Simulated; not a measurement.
**Spin valve V(100) / 4 Fe(100) / 4 V(100) / 4 Fe(100) / V(100) and its spacer series**

Aim: conductance with parallel and antiparallel films against the spacer's thickness, first V(100) / 4 Fe(100) / 4 V(100) / 4 Fe(100) / V(100).

Method: plane-wave DFT, PBE, PAW files, collinear spin; ballistic transport by layer matching (Landauer), zero bias; PAW set soft_1.

Most raw output is cut from this account.

In doubt: warnings of the run leave room for a lower electronic state (step 3), so energies may not be the lowest and differences between runs may mislead.

### Step 1. The starting structure

The cell holds 22 atoms: 14 V and 8 Fe. Its edges and angles: a = 3.026 Å, b = 3.026 Å, c = 31.471 Å, α = 90.0°, β = 90.0°, γ = 90.0°. It derives from V and Fe. Regions: lead, 10 atoms (10 V); films, 12 atoms (8 Fe and 4 V). The structure is stacked along c, and the current runs across the ab planes.

### Step 2. Parallel, 4-layer spacer

Two magnetic films with parallel starting moments sit in the lead. A narrow smearing and a dense mesh are used since the coupling energy is a small difference of large numbers. Energies from -0.27 to 0.27 eV in steps of 0.036 eV cover the slope of the Fermi function at 300 K, so the program can form a conductance.

Input file input.yaml:

```yaml
crystal:
  lattice:
    - [3.026, 0.0, 0.0]
    - [0.0, 3.026, 0.0]
    - [0.0, 0.0, 31.4711140757]
  atoms:
    - { symbol: V, position: [0.0, 0.0, 0.0240379161] }
    - { symbol: V, position: [0.5, 0.5, 0.0721137483] }
    - { symbol: V, position: [0.0, 0.0, 0.1201895805] }
    - { symbol: V, position: [0.5, 0.5, 0.1682654128] }
    - { symbol: V, position: [0.0, 0.0, 0.216341245] }
    - { symbol: Fe, position: [0.5, 0.5, 0.2608128079], spin: 3.0 }
    - { symbol: Fe, position: [0.0, 0.0, 0.3016801015], spin: 3.0 }
    - { symbol: Fe, position: [0.5, 0.5, 0.3425473951], spin: 3.0 }
    - { symbol: Fe, position: [0.0, 0.0, 0.3834146888], spin: 3.0 }
    - { symbol: V, position: [0.5, 0.5, 0.4278862517] }
    - { symbol: V, position: [0.0, 0.0, 0.4759620839] }
    - { symbol: V, position: [0.5, 0.5, 0.5240379161] }
    - { symbol: V, position: [0.0, 0.0, 0.5721137483] }
    - { symbol: Fe, position: [0.5, 0.5, 0.6165853112], spin: 3.0 }
    - { symbol: Fe, position: [0.0, 0.0, 0.6574526049], spin: 3.0 }
    - { symbol: Fe, position: [0.5, 0.5, 0.6983198985], spin: 3.0 }
    - { symbol: Fe, position: [0.0, 0.0, 0.7391871921], spin: 3.0 }
    - { symbol: V, position: [0.5, 0.5, 0.783658755] }
    - { symbol: V, position: [0.0, 0.0, 0.8317345872] }
    - { symbol: V, position: [0.5, 0.5, 0.8798104195] }
    - { symbol: V, position: [0.0, 0.0, 0.9278862517] }
    - { symbol: V, position: [0.5, 0.5, 0.9759620839] }
magnetization:
  spin_polarized: true
kpoints:
  mp_grid: { grid: [14, 14, 1] }
hamiltonian:
  xc: pbe
  pseudopotentials: { kind: paw, paw: { folder: soft_1 } }
scf:
  occupations: { method: fermi_dirac, width: 0.05 }
output:
  transmission:
    leads: [[0, 1]]
    kmesh: [20, 20]
    e_range: [-0.27, 0.27]
    de: 0.036
  write_potential: true
  write_density: true
  volumetric_format: npy
```

Launch:

```
$ dft run input.yaml --threads 8 --pin off --max-ram 15360MiB --backend cpu --events-out ev --progress --plain --runs-dir out
```

Run time: 2.8 min. Hardware: 8 threads of Intel Xeon 6975P-C (Granite Rapids), shared host; peak memory 4.4 GiB.

Numbers from this step:

```
free energy                                                                : -76618.2776 eV
energy at zero smearing                                                    : -76618.1670 eV
Fermi energy                                                               : 16.62 eV
magnetization                                                              : 14.26 μB
absolute magnetization                                                     : 20.85 μB
cell area                                                                  : 9.157 Å²
step of the lead's potential                                               : 16.4 meV
ballistic conductance of the lead                                          : 2.16e15 S/m²
estimated errors of the lead's conductance                                 : 0, 4.9, 0.2 % (band edges, k-mesh, distance from neutral)
lead conductance per cell                                                  : 2.554 G₀
conductance of the junction                                                : 5.81e14 S/m²
junction conductance per cell                                              : 0.6867 G₀
estimated errors of the junction's conductance                             : 0.7, 0.9, 7.9, 18.9, 0.2 % (energy step, band edges, k-mesh, leads' steps, distance from neutral)
area resistance that the stack adds (contact term taken off, spin by spin) : 1.180 fΩ m²
```

Per spin. Transmission, zone mean against energy, zero at the Fermi level:

```
energy (eV)   T up  T down
     -0.270  0.414   0.709
     -0.234  0.445   0.849
     -0.198  0.442   0.976
     -0.162  0.452    1.05
     -0.126  0.503    1.05
     -0.090  0.422    1.02
     -0.054  0.433    1.01
     -0.018  0.434   0.965
      0.018  0.439   0.917
      0.054  0.426   0.870
      0.090  0.407   0.820
      0.126  0.423   0.824
      0.162  0.434   0.817
      0.198  0.402   0.804
      0.234  0.405   0.778
      0.270  0.349   0.748
```

Per spin. The open channels, zone mean by energy, zero at the Fermi level:

```
energy (eV)  lead up  lead down
     -0.270     2.77       2.55
     -0.234     2.89       2.89
     -0.198     2.97       2.89
     -0.162     2.81       2.83
     -0.126     2.80       2.80
     -0.090     2.71       2.76
     -0.054     2.65       2.71
     -0.018     2.59       2.65
      0.018     2.47       2.53
      0.054     2.41       2.45
      0.090     2.30       2.34
      0.126     2.18       2.26
      0.162     2.06       2.06
      0.198     2.00       2.06
      0.234     1.97       1.95
      0.270     1.91       1.92
```

Transmission over k1 and k2. At -0.0180 eV from the Fermi level (the log's summary may quote the solved energy on the other side of it), spin up.

log10 of the mean of each cell; the least values stand at a floor. Values, 12 rows by 16 columns:
```
 0.0 -0.1 -0.6 -1.6 -1.1 -0.6 -0.5  0.0 -0.4 -0.1 -0.6 -0.5 -2.2 -1.4 -0.4  0.0
 0.2 -0.8 -1.9 -0.9 -0.2 -0.2 -0.2 -0.1 -0.2 -0.1 -0.2 -0.1 -0.3 -1.0 -1.7 -0.7
-0.2 -2.3 -0.5 -0.3 -1.0 -1.4 -1.8 -0.3 -0.1 -0.4 -1.9 -1.3 -0.7 -0.3 -0.6 -2.2
-1.5 -0.6 -0.1 -0.6 -2.9 -0.8 -0.6 -0.2 -0.1 -0.3 -0.5 -1.1 -1.7 -0.4 -0.1 -0.9
-0.2 -0.3 -0.1 -0.5 -0.9 -0.5 -0.9 -0.9 -0.8 -1.0 -0.7 -0.5 -0.9 -0.3 -0.1 -0.4
 0.1 -0.3 -0.2 -0.1 -0.1 -0.1 -0.5 -3.2 -5.7 -2.9 -0.3 -0.1 -0.2 -0.1 -0.2 -0.2
 0.1 -0.1  0.0 -0.2 -0.5 -0.3 -0.7 -2.8 -2.8 -2.5 -0.6 -0.3 -0.5 -0.1 -0.1 -0.1
-0.8 -0.6 -0.1 -0.7 -1.8 -0.6 -0.6 -0.3 -0.2 -0.4 -0.5 -0.8 -1.9 -0.4 -0.2 -0.8
-1.8 -0.8 -0.1 -0.4 -1.9 -2.9 -1.1 -0.4 -0.1 -0.5 -1.3 -2.9 -1.3 -0.3 -0.2 -1.1
 0.2 -1.4 -3.0 -0.4 -0.3 -0.4 -0.4 -0.1 -0.1 -0.1 -0.5 -0.3 -0.3 -0.6 -2.9 -1.3
 0.1 -0.3 -0.9 -2.1 -0.5 -0.2 -0.2 -0.1 -0.4 -0.1 -0.3 -0.2 -0.8 -1.8 -0.8 -0.2
-0.1  0.0  0.1  0.1 -1.8 -1.5 -0.6  0.1  0.0  0.0 -0.7 -1.8 -0.6  0.1  0.1  0.0
```
Columns: k1 (b1) from -0.5 to 0.45; rows upwards: k2 (b2) from -0.5 to 0.45.

Open channels over k1 and k2. At -0.0180 eV from the Fermi level (the log's summary may quote the solved energy on the other side of it), spin up.

Values, 12 rows by 16 columns, each cell a mean:
```
2.00 2.00 2.00 1.20 1.56 3.24 3.84 4.32 4.40 4.24 3.76 3.12 1.16 1.40 2.00 2.00
1.96 1.80 1.44 1.04 0.92 1.96 3.76 4.88 5.00 4.76 3.44 1.68 0.84 1.08 1.56 1.80
1.92 1.12 0.76 1.00 1.12 1.76 2.60 3.64 3.80 3.48 2.40 1.68 1.00 1.00 0.64 1.36
2.92 3.24 2.28 1.48 2.00 2.16 2.76 3.00 3.00 3.00 2.64 2.08 1.88 1.56 2.52 3.32
4.00 4.00 4.36 3.48 2.80 2.88 2.76 1.64 1.40 1.88 2.84 2.84 2.88 3.76 4.24 4.00
4.00 4.40 5.00 5.00 3.00 3.00 1.80 1.00 1.00 1.00 2.20 3.00 3.40 5.00 5.00 4.20
4.00 4.24 4.84 4.36 3.00 3.00 2.28 1.16 1.00 1.32 2.52 3.00 3.24 4.52 4.76 4.12
3.64 3.56 3.08 2.20 2.20 2.44 2.92 2.68 2.60 2.76 2.88 2.32 2.16 2.40 3.12 3.68
2.08 1.92 1.08 1.00 1.52 2.00 2.60 3.00 3.00 3.00 2.40 2.00 1.32 1.00 1.12 2.16
1.88 1.40 1.16 1.00 1.00 1.56 3.24 4.76 5.00 4.52 2.96 1.28 1.00 1.00 1.24 1.40
2.00 2.00 1.88 1.16 1.00 2.84 3.80 4.68 4.80 4.56 3.60 2.72 0.68 1.32 1.92 2.00
2.00 2.00 2.00 1.68 2.08 3.04 4.00 4.00 4.00 4.00 4.00 2.72 1.92 1.76 2.00 2.00
```
Columns: k1 (b1) from -0.5 to 0.45; rows upwards: k2 (b2) from -0.5 to 0.45.

The lead's potential steps by 16 meV from period to period, small in itself. The program estimates the junction's conductance to 7.9 % from the k-mesh, 0.2 % from the leads' distance from neutral and 19 % from their steps.

By hand: 1/G − 1/G_lead = 1/0.5811 − 1/2.161 = 1.26 fΩ m² with G in 10¹⁵ S/m²; the program, which takes the two spins apart, gives 1.18.

### Step 3. Antiparallel, 4-layer spacer, alignment antiparallel

The second film's moments are reversed.

input.yaml, as its differences from that of step 2:

```diff
@@ -19,6 +19,6 @@
     - { symbol: V, position: [0.0, 0.0, 0.5721137483] }
-    - { symbol: Fe, position: [0.5, 0.5, 0.6165853112], spin: 3.0 }
-    - { symbol: Fe, position: [0.0, 0.0, 0.6574526049], spin: 3.0 }
-    - { symbol: Fe, position: [0.5, 0.5, 0.6983198985], spin: 3.0 }
-    - { symbol: Fe, position: [0.0, 0.0, 0.7391871921], spin: 3.0 }
+    - { symbol: Fe, position: [0.5, 0.5, 0.6165853112], spin: -3.0 }
+    - { symbol: Fe, position: [0.0, 0.0, 0.6574526049], spin: -3.0 }
+    - { symbol: Fe, position: [0.5, 0.5, 0.6983198985], spin: -3.0 }
+    - { symbol: Fe, position: [0.0, 0.0, 0.7391871921], spin: -3.0 }
     - { symbol: V, position: [0.5, 0.5, 0.783658755] }
@@ -46 +46,2 @@
   volumetric_format: npy
+  elf: true
```

Elapsed: 3.5 min, on 8 threads; peak memory 4.4 GiB.

Numbers from this step:

| Property | Result |
| --- | --- |
| free energy | -76618.2591 eV |
| energy at zero smearing | -76618.1463 eV |
| absolute magnetization | 20.75 μB |
| step of the lead's potential | 11.4 meV |
| estimated errors of the lead's conductance | 0, 4.9, 0 % (band edges, k-mesh, distance from neutral) |
| lead conductance per cell | 2.550 G₀ |
| conductance of the junction | 3.49e14 S/m² |
| junction conductance per cell | 0.4123 G₀ |
| estimated errors of the junction's conductance | 0.9, 1.6, 12.3, 15.3, 0.1 % (energy step, band edges, k-mesh, leads' steps, distance from neutral) |
| area resistance that the stack adds (contact term taken off, spin by spin) | 2.403 fΩ m² |

Per spin. The transmission, zone mean by energy, zero at the Fermi level:

```
energy (eV)   T up  T down
     -0.270  0.419   0.402
     -0.234  0.466   0.466
     -0.198  0.506   0.501
     -0.162  0.530   0.530
     -0.126  0.532   0.535
     -0.090  0.503   0.502
     -0.054  0.479   0.478
     -0.018  0.422   0.421
      0.018  0.387   0.388
      0.054  0.368   0.368
      0.090  0.341   0.343
      0.126  0.318   0.319
      0.162  0.304   0.303
      0.198  0.306   0.305
      0.234  0.300   0.300
      0.270  0.290   0.290
```

Transmission over k1 and k2. At -0.0180 eV from the Fermi level (the log's summary may quote the solved energy on the other side of it), spin up.

log10 of the mean of each cell. Values, 12 rows by 16 columns:
```
-0.8 -0.8 -1.3 -2.8 -1.6 -0.7 -0.1  0.1 -0.1  0.1 -0.2 -0.8 -3.1 -2.5 -1.1 -0.8
-1.3 -1.5 -2.1 -0.8 -0.2 -0.2 -0.1 -0.1 -0.2  0.0 -0.2 -0.2 -0.2 -1.0 -2.0 -1.5
-1.7 -3.2 -0.5 -0.2 -0.4 -0.5 -0.8 -0.3  0.0 -0.4 -0.7 -0.5 -0.3 -0.2 -0.6 -3.1
-0.3 -0.7 -0.3 -0.1 -1.2 -1.9 -1.1 -0.6 -0.2 -0.6 -1.2 -1.9 -0.7 -0.1 -0.4 -0.7
 0.1  0.0  0.0 -0.3 -0.9 -0.9 -0.9 -1.2 -1.1 -1.2 -0.8 -1.0 -0.8 -0.2  0.0  0.0
 0.2  0.0 -0.2 -0.1 -0.1 -0.3 -0.8 -3.1 -3.1 -3.0 -0.6 -0.2 -0.1 -0.1 -0.2  0.0
 0.1  0.1  0.0 -0.2 -0.5 -0.6 -0.9 -2.5 -3.0 -2.3 -0.7 -0.7 -0.4 -0.1  0.0  0.1
 0.0 -0.4 -0.2 -0.2 -1.4 -1.5 -0.9 -0.6 -0.4 -0.7 -1.0 -1.6 -0.8 -0.2 -0.3 -0.3
-1.7 -1.3 -0.2 -0.2 -0.7 -1.3 -1.6 -0.5 -0.1 -0.6 -1.7 -1.2 -0.5 -0.1 -0.4 -1.6
-1.8 -2.5 -3.6 -0.4 -0.1 -0.1 -0.2 -0.1 -0.1 -0.1 -0.2 -0.1 -0.1 -0.5 -3.4 -2.4
-0.9 -0.9 -1.5 -3.2 -0.7 -0.5 -0.1  0.1 -0.2  0.1 -0.2 -0.5 -0.8 -2.9 -1.3 -0.9
-0.7 -0.7 -1.1 -2.1 -1.7 -0.4  0.1  0.1  0.1  0.1  0.1 -0.7 -1.7 -1.9 -1.0 -0.7
```
Columns: k1 (b1) from -0.5 to 0.45; rows upwards: k2 (b2) from -0.5 to 0.45.

Transmission over k1 and k2. At -0.0180 eV from the Fermi level (the log's summary may quote the solved energy on the other side of it), spin down.

log10 of the mean of each cell. Values, 12 rows by 16 columns:
```
-0.7 -0.8 -1.3 -2.8 -1.6 -0.7 -0.1  0.1 -0.1  0.1 -0.2 -0.8 -3.0 -2.5 -1.1 -0.8
-1.3 -1.5 -2.1 -0.8 -0.2 -0.2 -0.1 -0.1 -0.2  0.0 -0.2 -0.2 -0.2 -1.0 -2.0 -1.5
-1.7 -3.1 -0.5 -0.2 -0.4 -0.5 -0.8 -0.2  0.0 -0.4 -0.7 -0.5 -0.3 -0.2 -0.6 -3.0
-0.3 -0.7 -0.3 -0.1 -1.2 -1.9 -1.1 -0.6 -0.2 -0.6 -1.2 -1.9 -0.7 -0.1 -0.4 -0.7
 0.1  0.0  0.0 -0.3 -0.9 -0.9 -0.9 -1.2 -1.1 -1.2 -0.8 -1.0 -0.7 -0.2  0.0  0.0
 0.2  0.0 -0.2 -0.1 -0.1 -0.3 -0.8 -3.1 -3.1 -3.0 -0.6 -0.2 -0.1 -0.1 -0.2  0.0
 0.1  0.1  0.0 -0.2 -0.5 -0.6 -0.9 -3.1 -3.0 -3.1 -0.7 -0.7 -0.4 -0.1  0.0  0.1
 0.0 -0.4 -0.2 -0.2 -1.5 -1.5 -0.9 -0.6 -0.4 -0.7 -1.0 -1.6 -0.8 -0.2 -0.3 -0.3
-1.7 -1.3 -0.2 -0.2 -0.7 -1.3 -1.6 -0.5 -0.1 -0.6 -1.7 -1.2 -0.5 -0.1 -0.4 -1.6
-1.8 -2.5 -3.6 -0.4 -0.1 -0.1 -0.2 -0.1 -0.1 -0.1 -0.2 -0.1 -0.1 -0.5 -3.4 -2.4
-0.9 -0.9 -1.5 -3.2 -0.7 -0.5 -0.1  0.1 -0.2  0.1 -0.2 -0.5 -0.8 -2.9 -1.3 -0.9
-0.7 -0.7 -1.1 -2.1 -1.7 -0.4  0.1  0.1  0.1  0.1  0.1 -0.7 -1.7 -1.9 -1.0 -0.7
```
Columns: k1 (b1) from -0.5 to 0.45; rows upwards: k2 (b2) from -0.5 to 0.45.

Spin density in the ca plane at fractional y = 0.000, with atoms of V and Fe within 0.2 Å of it.

Ten even steps from '0' (-3.2 e/Å³) to '9' (4.5 e/Å³), each cell a mean:
```
44444333444458644445764444444444444444444431
44444444444445444444444444444444444444444443
44444444444444444444444444444444444444444444
44444444444444444444444444444444444444444444
44444444444444444444444444444444444444444444
44444444444444444444444444444444444444444443
44444334444456544444554444444444444444444432
44444333444469744446874444444444444444444430
```
Columns run along c (16.0 Å, from fractional 0.15 to 0.66 of the cell), rows up along a (3.0 Å). Atoms in or near the plane, at fractional coordinates: V at (0.22, 0.00), Fe at (0.30, 0.00), Fe at (0.38, 0.00), V at (0.48, 0.00), V at (0.57, 0.00), Fe at (0.66, 0.00).

ELF of down spins in the ca plane at fractional y = 0.000, with atoms of V and Fe within 0.2 Å of it. It is the smooth field of the valence electrons, not physical close to the nuclei.

Ten even steps from '0' (0.12) to '9' (0.82), each cell a mean:
```
71141278830114773111477313116884033058861240
31353135301211321110132124312441154124421452
13555310002210001111001234431001455410013554
45546652222211111111112223565445544554355545
24556531012211111111111233553223545532135555
01454111001211110121011134421111355211112553
51252167620212542110254214215773143137741341
72131388840114983111599313117885022068861230
```
Columns run along c (16.0 Å, from fractional 0.49 to 1.00 of the cell), rows up along a (3.0 Å). Atoms in or near the plane, at fractional coordinates: V at (0.57, 0.00), Fe at (0.66, 0.00), Fe at (0.74, 0.00), V at (0.83, 0.00), V at (0.93, 0.00).

ELF in the ca plane at fractional y = 0.000, with atoms of V and Fe within 0.2 Å of it. It is the smooth field of the valence electrons, not physical close to the nuclei.

Ten even steps from '0' (0.13) to '9' (0.85), each cell a mean:
```
61141278730203872020387203116874032057851230
20353034301311220131122124302441144114421452
03455300013321001232100234431001455310013554
45445542233332223322323333455335544553345445
24445421123332112332211334453113444431134445
01454101002310000231000134410110255201102453
51242157621202541120244114204763043036740341
71130277730104993010499303116785022058861130
```
Columns run along c (16.0 Å, from fractional 0.49 to 1.00 of the cell), rows up along a (3.0 Å). Atoms in or near the plane, at fractional coordinates: V at (0.57, 0.00), Fe at (0.66, 0.00), Fe at (0.74, 0.00), V at (0.83, 0.00), V at (0.93, 0.00).

The conductance of the junction is 3.5e14 S/m², 40 % under the 5.8e14 S/m² of the last finished run.

### Step 4. Magnetoresistance, 4-layer spacer

This step: plane-wave DFT, PBE, PAW files, collinear spin; ballistic transport by layer matching (Landauer), zero bias; (parallel - antiparallel) / antiparallel conductance; PAW set soft_1.

Numbers from this step:

```
parallel          : 5.81e14
antiparallel      : 3.49e14
magnetoresistance : 66.56 %
```

Parallel films pass 0.581 and antiparallel ones 0.349×10¹⁵ S/m², a magnetoresistance of 67 %: one spin passes both films easily only when they are parallel.

### Step 5. Coupling energy, 4-layer spacer

This step: plane-wave DFT, PBE, PAW files, collinear spin; ballistic transport by layer matching (Landauer), zero bias; (E parallel - E antiparallel) / 2A, printed in mJ/m^2; PAW set soft_1.

Numbers from this step:

```yaml
e_parallel_less_e_antiparallel: -0.02071 eV
coupling_of_the_two_films: -18.12 mJ/m²
```

The parallel state lies lower, by 21 meV per cell.

### Step 6. Parallel, 5-layer spacer, spacer layers 5

The spacer grows to 5 layers, parallel moments first.

This step: plane-wave DFT, PBE, PAW files, collinear spin; ballistic transport by layer matching (Landauer), zero bias; PAW set soft_1.

System of this step: V(100) / 4 Fe(100) / 5 V(100) / 4 Fe(100) / V(100). The cell holds 24 atoms: 16 V and 8 Fe. Cell: a = 3.026 Å, b = 3.026 Å, c = 34.497 Å, α = 90.0°, β = 90.0°, γ = 90.0°. It derives from V and Fe. Regions: lead, 11 atoms (11 V); films, 13 atoms (8 Fe and 5 V). The structure is stacked along c, and the current runs across the ab planes.

Input file input.yaml:

```yaml
crystal:
  lattice:
    - [3.026, 0.0, 0.0]
    - [0.0, 3.026, 0.0]
    - [0.0, 0.0, 34.4971140757]
  atoms:
    - { symbol: V, position: [0.0, 0.0, 0.0219293706] }
    - { symbol: V, position: [0.5, 0.5, 0.0657881119] }
    - { symbol: V, position: [0.0, 0.0, 0.1096468531] }
    - { symbol: V, position: [0.5, 0.5, 0.1535055944] }
    - { symbol: V, position: [0.0, 0.0, 0.1973643356] }
    - { symbol: Fe, position: [0.5, 0.5, 0.237934965], spin: 3.0 }
    - { symbol: Fe, position: [0.0, 0.0, 0.2752174825], spin: 3.0 }
    - { symbol: Fe, position: [0.5, 0.5, 0.3125], spin: 3.0 }
    - { symbol: Fe, position: [0.0, 0.0, 0.3497825175], spin: 3.0 }
    - { symbol: V, position: [0.5, 0.5, 0.3903531469] }
    - { symbol: V, position: [0.0, 0.0, 0.4342118881] }
    - { symbol: V, position: [0.5, 0.5, 0.4780706294] }
    - { symbol: V, position: [0.0, 0.0, 0.5219293706] }
    - { symbol: V, position: [0.5, 0.5, 0.5657881119] }
    - { symbol: Fe, position: [0.0, 0.0, 0.6063587412], spin: 3.0 }
    - { symbol: Fe, position: [0.5, 0.5, 0.6436412588], spin: 3.0 }
    - { symbol: Fe, position: [0.0, 0.0, 0.6809237763], spin: 3.0 }
    - { symbol: Fe, position: [0.5, 0.5, 0.7182062938], spin: 3.0 }
    - { symbol: V, position: [0.0, 0.0, 0.7587769231] }
    - { symbol: V, position: [0.5, 0.5, 0.8026356644] }
    - { symbol: V, position: [0.0, 0.0, 0.8464944056] }
    - { symbol: V, position: [0.5, 0.5, 0.8903531469] }
    - { symbol: V, position: [0.0, 0.0, 0.9342118881] }
    - { symbol: V, position: [0.5, 0.5, 0.9780706294] }
magnetization:
  spin_polarized: true
kpoints:
  mp_grid: { grid: [14, 14, 1] }
hamiltonian:
  xc: pbe
  pseudopotentials: { kind: paw, paw: { folder: soft_1 } }
scf:
  occupations: { method: fermi_dirac, width: 0.05 }
output:
  transmission:
    leads: [[0, 1]]
    kmesh: [20, 20]
    e_range: [-0.27, 0.27]
    de: 0.036
  write_potential: true
  write_density: true
  volumetric_format: npy
```

Elapsed: 3.3 min, on 8 threads; peak memory 5.1 GiB.

Numbers from this step:

```
free energy                                                                : -82443.1015 eV
energy at zero smearing                                                    : -82442.9740 eV
Fermi energy                                                               : 16.56 eV
magnetization                                                              : 13.98 μB
absolute magnetization                                                     : 20.86 μB
step of the lead's potential                                               : 15.1 meV
estimated errors of the lead's conductance                                 : 0, 4.9, 0.3 % (band edges, k-mesh, distance from neutral)
lead conductance per cell                                                  : 2.556 G₀
conductance of the junction                                                : 5.51e14 S/m²
junction conductance per cell                                              : 0.6514 G₀
estimated errors of the junction's conductance                             : 0, 0.9, 6.6, 12.8, 0.2 % (energy step, band edges, k-mesh, leads' steps, distance from neutral)
area resistance that the stack adds (contact term taken off, spin by spin) : 1.256 fΩ m²
```

Per spin. Transmission, zone mean against energy, zero at the Fermi level:

```
energy (eV)   T up  T down
     -0.270  0.405   0.757
     -0.234  0.385   0.859
     -0.198  0.464   0.922
     -0.162  0.459   0.948
     -0.126  0.415    1.00
     -0.090  0.366   0.943
     -0.054  0.393   0.942
     -0.018  0.392   0.957
      0.018  0.372   0.922
      0.054  0.384   0.842
      0.090  0.354   0.803
      0.126  0.319   0.786
      0.162  0.310   0.776
      0.198  0.345   0.776
      0.234  0.375   0.779
      0.270  0.321   0.737
```

The conductance of the junction is 5.5e14 S/m², 58 % over the 3.5e14 S/m² of the last finished run.

[end of part 1 of 2]

[Logs are printed without paths, hosts, clocks, repeated set-up lines and the standing remarks that a program may print on its own settings, such as how far it seeks lower states.]

[Hosts, paths, dates, database ids (printed as entryN), source tags and the programs' standing remarks are cut or masked in the printed files.]
